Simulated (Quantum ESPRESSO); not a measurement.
# GaN (2H polytype, cell built by hand): band edges, effective masses and transport, part 3 of 7

Aim: where do the bands of GaN (2H polytype, cell built by hand) have their extrema, how heavy are electrons and holes, and what Seebeck coefficient follows?

Quantum ESPRESSO 7.5; DFT PBEsol, scalar-relativistic, plane waves, GBRV ultrasoft pseudopotentials.

So far, gap on the ground-state mesh (eV): step 2 (a first look on a coarse mesh) 1.82; step 3 (relaxing the structure) 1.91. The relaxed cell has a = 3.181, c = 5.183 Å (conventional setting).

## (4) Ground state

The self-consistent density of the unstrained cell, on which its band runs build.

scf.in reads:

```
&CONTROL
  calculation = 'scf'
  prefix      = 'x'
  outdir      = './tmp'
  pseudo_dir  = './pseudo'
  tprnfor     = .true.
  tstress     = .true.
/
&SYSTEM
  ibrav       = 0
  nat         = 4
  ntyp        = 2
  ecutwfc     = 45.0
  ecutrho     = 270.0
  occupations = 'fixed'
  nbnd        = 26
/
&ELECTRONS
  conv_thr         = 1.0d-12
  mixing_beta      = 0.7
  electron_maxstep = 100
/
ATOMIC_SPECIES
 Ga     69.7230  Ga.upf
 N      14.0070  N.upf
CELL_PARAMETERS angstrom
     3.181046653    0.000000000    0.000000000
    -1.590523326    2.754867212    0.000000000
     0.000000000    0.000000000    5.183039764
ATOMIC_POSITIONS crystal
 Ga     0.333333333   0.666666667  -0.000796120
 Ga     0.666666667   0.333333333   0.499203880
 N      0.333333333   0.666666667   0.375796119
 N      0.666666667   0.333333333   0.875796120
K_POINTS automatic
 9 9 6 0 0 0
```

On the command line:

```
> OMP_NUM_THREADS=1 mpirun -n 4 pw.x -nk 4 -in scf.in > scf.out
```

The log of the run:

```text
[banner, memory and clock lines left out]
Program PWSCF v.7.5

     Message from routine setup:
     using ibrav=0 with symmetry is DISCOURAGED, use correct ibrav instead

     G-vector sticks info

     bravais-lattice index     =            0
     lattice parameter (alat)  =       6.0113  a.u.
     unit-cell volume          =     306.5151 (a.u.)^3
     number of atoms/cell      =            4
     number of atomic types    =            2
     number of electrons       =        48.00
     number of Kohn-Sham states=           26
     kinetic-energy cutoff     =      45.0000  Ry
     charge density cutoff     =     270.0000  Ry
     scf convergence threshold =      1.0E-12
     mixing beta               =       0.7000
     number of iterations used =            8  plain     mixing
     Exchange-correlation= SLA  PW   PSX  PSC
                           (   1   4  10   8   0   0   0)

     celldm(1)=   6.011307  celldm(2)=   0.000000  celldm(3)=   0.000000
     celldm(4)=   0.000000  celldm(5)=   0.000000  celldm(6)=   0.000000

     crystal axes: (cart. coord. in units of alat)
               a(1) = (   1.000000   0.000000   0.000000 )
               a(2) = (  -0.500000   0.866025   0.000000 )
               a(3) = (   0.000000   0.000000   1.629350 )

     reciprocal axes: (cart. coord. in units 2 pi/alat)
               b(1) = (  1.000000  0.577350 -0.000000 )
               b(2) = (  0.000000  1.154701  0.000000 )
               b(3) = (  0.000000 -0.000000  0.613742 )

     PseudoPot. # 1 for Ga read from file:
     ./pseudo/Ga.upf
     Pseudo is Ultrasoft + core correction, Zval = 19.0
     Using radial grid of  871 points,  6 beta functions with:
                l(1) =   0
                l(2) =   0
                l(3) =   1
                l(4) =   1
                l(5) =   2
                l(6) =   2
     Q(r) pseudized with  8 coefficients,  rinner =    1.250   1.250   1.250
                                                       1.250   1.250

     PseudoPot. # 2 for N  read from file:
     ./pseudo/N.upf
     Pseudo is Ultrasoft + core correction, Zval =  5.0
     Using radial grid of  729 points,  4 beta functions with:
                l(1) =   0
                l(2) =   0
                l(3) =   1
                l(4) =   1
     Q(r) pseudized with  8 coefficients,  rinner =    0.900   0.900   0.900

     atomic species   valence    mass     pseudopotential
     Ga               19.00    69.72300     Ga( 1.00)
     N                 5.00    14.00700     N ( 1.00)

     12 Sym. Ops. (no inversion) found ( 6 have fractional translation)

   Cartesian axes

     site n.     atom                  positions (alat units)
         1        Ga     tau(   1) = (  -0.0000000   0.5773503  -0.0012972  )
         2        Ga     tau(   2) = (   0.5000000   0.2886751   0.8133781  )
         3        N      tau(   3) = (  -0.0000000   0.5773503   0.6123036  )
         4        N      tau(   4) = (   0.5000000   0.2886751   1.4269788  )

     number of k points=    48
                       cart. coord. in units 2pi/alat
        k(    1) = (   0.0000000   0.0000000   0.0000000), wk =   0.0041152
        k(    2) = (   0.0000000   0.0000000   0.1022903), wk =   0.0082305
        k(    3) = (   0.0000000   0.0000000   0.2045805), wk =   0.0082305
        k(    4) = (   0.0000000   0.0000000  -0.3068708), wk =   0.0041152
        k(    5) = (   0.0000000   0.1283001   0.0000000), wk =   0.0246914
        k(    6) = (   0.0000000   0.1283001   0.1022903), wk =   0.0493827
        k(    7) = (   0.0000000   0.1283001   0.2045805), wk =   0.0493827
        k(    8) = (   0.0000000   0.1283001  -0.3068708), wk =   0.0246914
        k(    9) = (   0.0000000   0.2566001   0.0000000), wk =   0.0246914
        k(   10) = (   0.0000000   0.2566001   0.1022903), wk =   0.0493827
        k(   11) = (   0.0000000   0.2566001   0.2045805), wk =   0.0493827
        k(   12) = (   0.0000000   0.2566001  -0.3068708), wk =   0.0246914
        k(   13) = (   0.0000000   0.3849002   0.0000000), wk =   0.0246914
        k(   14) = (   0.0000000   0.3849002   0.1022903), wk =   0.0493827
        k(   15) = (   0.0000000   0.3849002   0.2045805), wk =   0.0493827
        k(   16) = (   0.0000000   0.3849002  -0.3068708), wk =   0.0246914
[...]
k(   41) = (   0.2222222   0.5132002   0.0000000), wk =   0.0493827
        k(   42) = (   0.2222222   0.5132002   0.1022903), wk =   0.0987654
        k(   43) = (   0.2222222   0.5132002   0.2045805), wk =   0.0987654
        k(   44) = (   0.2222222   0.5132002  -0.3068708), wk =   0.0493827
        k(   45) = (   0.3333333   0.5773503   0.0000000), wk =   0.0082305
        k(   46) = (   0.3333333   0.5773503   0.1022903), wk =   0.0164609
        k(   47) = (   0.3333333   0.5773503   0.2045805), wk =   0.0164609
        k(   48) = (   0.3333333   0.5773503  -0.3068708), wk =   0.0082305

     Dense  grid:    22971 G-vectors     FFT dimensions: (  32,  32,  54)

     Smooth grid:    12467 G-vectors     FFT dimensions: (  25,  25,  48)

     Initial potential from superposition of free atoms

     starting charge      46.0000, renormalised to      48.0000
     Starting wfcs are   32 randomized atomic wfcs

     per-process dynamical memory:    28.7 Mb

     Self-consistent Calculation

     iteration #  1     ecut=    45.00 Ry     beta= 0.70
     Davidson diagonalization with overlap
     ethr =  1.00E-02,  avg # of iterations =  2.6

     total energy              =    -864.17932913 Ry
     estimated scf accuracy    <      10.22045768 Ry

     iteration #  2     ecut=    45.00 Ry     beta= 0.70
     Davidson diagonalization with overlap
     ethr =  1.00E-02,  avg # of iterations =  3.0

     total energy              =    -868.96757503 Ry
     estimated scf accuracy    <       9.73563115 Ry

     iteration #  3     ecut=    45.00 Ry     beta= 0.70
     Davidson diagonalization with overlap
     ethr =  1.00E-02,  avg # of iterations =  2.0

     total energy              =    -870.33172063 Ry
     estimated scf accuracy    <       0.43943563 Ry

     iteration #  4     ecut=    45.00 Ry     beta= 0.70
     Davidson diagonalization with overlap
     ethr =  9.15E-04,  avg # of iterations =  2.1

     total energy              =    -870.31689515 Ry
     estimated scf accuracy    <       0.08930143 Ry

     iteration #  5     ecut=    45.00 Ry     beta= 0.70
     Davidson diagonalization with overlap
     ethr =  1.86E-04,  avg # of iterations =  2.0

     total energy              =    -870.33884957 Ry
     estimated scf accuracy    <       0.00146178 Ry

[...]
ethr =  6.49E-09,  avg # of iterations =  3.0

     total energy              =    -870.33965275 Ry
     estimated scf accuracy    <       0.00000026 Ry

     iteration # 10     ecut=    45.00 Ry     beta= 0.70
     Davidson diagonalization with overlap
     ethr =  5.38E-10,  avg # of iterations =  3.0

     total energy              =    -870.33965282 Ry
     estimated scf accuracy    <       0.00000002 Ry

     iteration # 11     ecut=    45.00 Ry     beta= 0.70
     Davidson diagonalization with overlap
     ethr =  3.30E-11,  avg # of iterations =  3.1

     total energy              =    -870.33965283 Ry
     estimated scf accuracy    <          1.2E-10 Ry

     iteration # 12     ecut=    45.00 Ry     beta= 0.70
     Davidson diagonalization with overlap
     ethr =  2.41E-13,  avg # of iterations =  5.0

     total energy              =    -870.33965283 Ry
     estimated scf accuracy    <          8.6E-11 Ry

     iteration # 13     ecut=    45.00 Ry     beta= 0.70
     Davidson diagonalization with overlap
     ethr =  1.78E-13,  avg # of iterations =  2.0

     total energy              =    -870.33965283 Ry
     estimated scf accuracy    <          1.0E-12 Ry

     iteration # 14     ecut=    45.00 Ry     beta= 0.70
     Davidson diagonalization with overlap
     ethr =  1.00E-13,  avg # of iterations =  1.0

     End of self-consistent calculation

          k = 0.0000 0.0000 0.0000 (  1545 PWs)   bands (ev):

   -81.6660 -81.6646 -81.6633 -81.6633 -81.6626 -81.6626  -5.1854  -4.2127
    -2.5751  -2.5604  -2.5604  -2.4973  -2.4973  -2.2959  -2.2959  -2.1944
    -2.1944  -0.9509   3.6713   9.7897   9.7897  10.7958  10.8406  10.8406
    12.7459  15.0603

          k = 0.0000 0.0000 0.1023 (  1575 PWs)   bands (ev):

   -81.6662 -81.6656 -81.6634 -81.6634 -81.6630 -81.6630  -5.1016  -4.2471
    -2.5589  -2.5589  -2.5539  -2.5041  -2.5041  -2.2866  -2.2866  -2.1989
    -2.1989  -1.2428   4.1927   9.8568   9.8568   9.9802  10.7670  10.7670
    13.4289  15.1157

          k = 0.0000 0.0000 0.2046 (  1551 PWs)   bands (ev):

   -81.6660 -81.6650 -81.6632 -81.6632 -81.6628 -81.6628  -4.8769  -4.3678
    -2.5525  -2.5525  -2.5206  -2.5206  -2.4646  -2.2632  -2.2632  -2.2129
    -2.2129  -1.7969   5.4295   8.5332  10.0425  10.0425  10.5681  10.5681
    14.4211  15.2080

          k = 0.0000 0.0000-0.3069 (  1544 PWs)   bands (ev):

   -81.6653 -81.6653 -81.6630 -81.6630 -81.6630 -81.6630  -4.5951  -4.5951
    -2.5391  -2.5391  -2.5391  -2.5391  -2.2358  -2.2358  -2.2358  -2.2358
    -2.2347  -2.2347   6.9567   6.9567  10.3019  10.3019  10.3019  10.3019
    15.0679  15.0679

          k = 0.0000 0.1283 0.0000 (  1583 PWs)   bands (ev):

   -81.6663 -81.6651 -81.6637 -81.6637 -81.6634 -81.6633  -5.0608  -4.1803
    -2.5623  -2.5425  -2.5230  -2.4825  -2.4727  -2.3067  -2.2970  -2.2155
    -2.1915  -0.8643   3.8494   8.9112   9.5350   9.8591  10.6711  10.7282
    13.6318  15.7826

          k = 0.0000 0.1283 0.1023 (  1572 PWs)   bands (ev):

   -81.6661 -81.6652 -81.6637 -81.6636 -81.6632 -81.6630  -4.9816  -4.2093
[...]
14.0490  15.8282

          k = 0.0000 0.1283 0.2046 (  1569 PWs)   bands (ev):

[...]
14.8849  15.8731

          k = 0.0000 0.1283-0.3069 (  1574 PWs)   bands (ev):

[...]
15.6062  15.6062

          k = 0.0000 0.2566 0.0000 (  1575 PWs)   bands (ev):

[...]
14.8419  16.6925

          k = 0.0000 0.2566 0.1023 (  1581 PWs)   bands (ev):

[...]
14.9436  16.7570

          k = 0.0000 0.2566 0.2046 (  1572 PWs)   bands (ev):

[...]
15.3641  16.6908

          k = 0.0000 0.2566-0.3069 (  1568 PWs)   bands (ev):

[...]
16.0760  16.0760

          k = 0.0000 0.3849 0.0000 (  1555 PWs)   bands (ev):

[...]
15.6529  16.5166

          k = 0.0000 0.3849 0.1023 (  1561 PWs)   bands (ev):

[...]
15.3482  16.5135

          k = 0.0000 0.3849 0.2046 (  1567 PWs)   bands (ev):

[...]
15.1719  16.3006

          k = 0.0000 0.3849-0.3069 (  1568 PWs)   bands (ev):

[...]
k = 0.0000 0.5132 0.0000 (  1572 PWs)   bands (ev):

[...]
k = 0.0000 0.5132 0.1023 (  1561 PWs)   bands (ev):

[...]
k = 0.0000 0.5132 0.2046 (  1549 PWs)   bands (ev):

[...]
k = 0.0000 0.5132-0.3069 (  1556 PWs)   bands (ev):

[...]
k = 0.1111 0.1925 0.0000 (  1575 PWs)   bands (ev):

[...]
k = 0.1111 0.1925-0.3069 (  1572 PWs)   bands (ev):

[...]
k = 0.1111 0.3208-0.3069 (  1566 PWs)   bands (ev):

[...]
k = 0.1111 0.4491-0.3069 (  1558 PWs)   bands (ev):

[...]
k = 0.1111 0.5774-0.3069 (  1558 PWs)   bands (ev):

[...]
k = 0.2222 0.3849 0.1023 (  1559 PWs)   bands (ev):

[...]
k = 0.2222 0.3849 0.2046 (  1564 PWs)   bands (ev):

[...]
k = 0.2222 0.3849-0.3069 (  1556 PWs)   bands (ev):

[...]
k = 0.2222 0.5132 0.0000 (  1555 PWs)   bands (ev):

[...]
16.1840  17.8024

          k = 0.2222 0.5132 0.1023 (  1553 PWs)   bands (ev):

[...]
16.3110  17.6465

          k = 0.2222 0.5132 0.2046 (  1553 PWs)   bands (ev):

[...]
16.3593  17.2500

          k = 0.2222 0.5132-0.3069 (  1548 PWs)   bands (ev):

[...]
16.5804  16.5804

          k = 0.3333 0.5774 0.0000 (  1572 PWs)   bands (ev):

[...]
15.8419  18.6442

          k = 0.3333 0.5774 0.1023 (  1557 PWs)   bands (ev):

[...]
-2.5434  -2.3810  -2.3810  -2.3338  -2.2853  -2.2853  -2.2675  -2.2345
    -0.5051  -0.5051   5.1570   5.1570   5.5903   7.8196   8.2290   8.2290
    16.2037  18.3441

          k = 0.3333 0.5774 0.2046 (  1560 PWs)   bands (ev):

   -81.6654 -81.6654 -81.6641 -81.6640 -81.6640 -81.6638  -4.0430  -4.0430
    -2.4914  -2.4207  -2.4207  -2.3568  -2.2728  -2.2678  -2.2596  -2.2596
    -0.4972  -0.4972   4.7560   4.7560   5.9781   7.2345   8.9753   8.9753
    17.0822  17.6027

          k = 0.3333 0.5774-0.3069 (  1560 PWs)   bands (ev):

   -81.6657 -81.6657 -81.6639 -81.6639 -81.6638 -81.6638  -4.0309  -4.0309
    -2.4369  -2.4369  -2.4198  -2.4198  -2.2770  -2.2770  -2.2507  -2.2507
    -0.4931  -0.4931   4.5938   4.5938   6.5610   6.5610   9.3348   9.3348
    17.1958  17.1958

     highest occupied, lowest unoccupied level (ev):    10.8406   12.7459

!    total energy              =    -870.33965283 Ry
     estimated scf accuracy    <          9.4E-14 Ry

     The total energy is the sum of the following terms:
     one-electron contribution =    -673.09680188 Ry
     hartree contribution      =     361.87513516 Ry
     xc contribution           =    -106.95854010 Ry
     ewald contribution        =    -452.15944601 Ry

     convergence has been achieved in  14 iterations

     Forces acting on atoms (cartesian axes, Ry/au):

     atom    1 type  1   force =     0.00000000    0.00000000    0.00000230
     atom    2 type  1   force =     0.00000000    0.00000000    0.00000230
     atom    3 type  2   force =     0.00000000    0.00000000   -0.00000230
     atom    4 type  2   force =     0.00000000    0.00000000   -0.00000230

     Total force =     0.000005     Total SCF correction =     0.000000

     Computing stress (Cartesian axis) and pressure

          total   stress  (Ry/bohr**3)                   (kbar)     P=       -0.22
  -0.00000124   0.00000000   0.00000000           -0.18        0.00        0.00
   0.00000000  -0.00000124   0.00000000            0.00       -0.18        0.00
   0.00000000   0.00000000  -0.00000196            0.00        0.00       -0.29

     XML data file, charge density, pseudopotentials, collected wavefunctions
```

Wall time 20 s (4 MPI ranks of Intel Xeon at 2.70GHz, shared host); peak memory 0.09 GiB.

This step gave:

```yaml
free_energy: -11841.5742 eV
```

At this level the gap is 1.91 eV on the k-mesh of the self-consistent run, which can miss the band edges.

[end of part 3 of 7]

[Launcher and loader lines and one remark on files are left out of these logs.]

[Logs are printed without paths, hosts, clocks, repeated set-up lines and the standing remarks that a program may print on its own settings, such as how far it seeks lower states.]

[Hosts, paths, dates, database ids (printed as entryN), source tags and the programs' standing remarks are cut or masked in the printed files.]
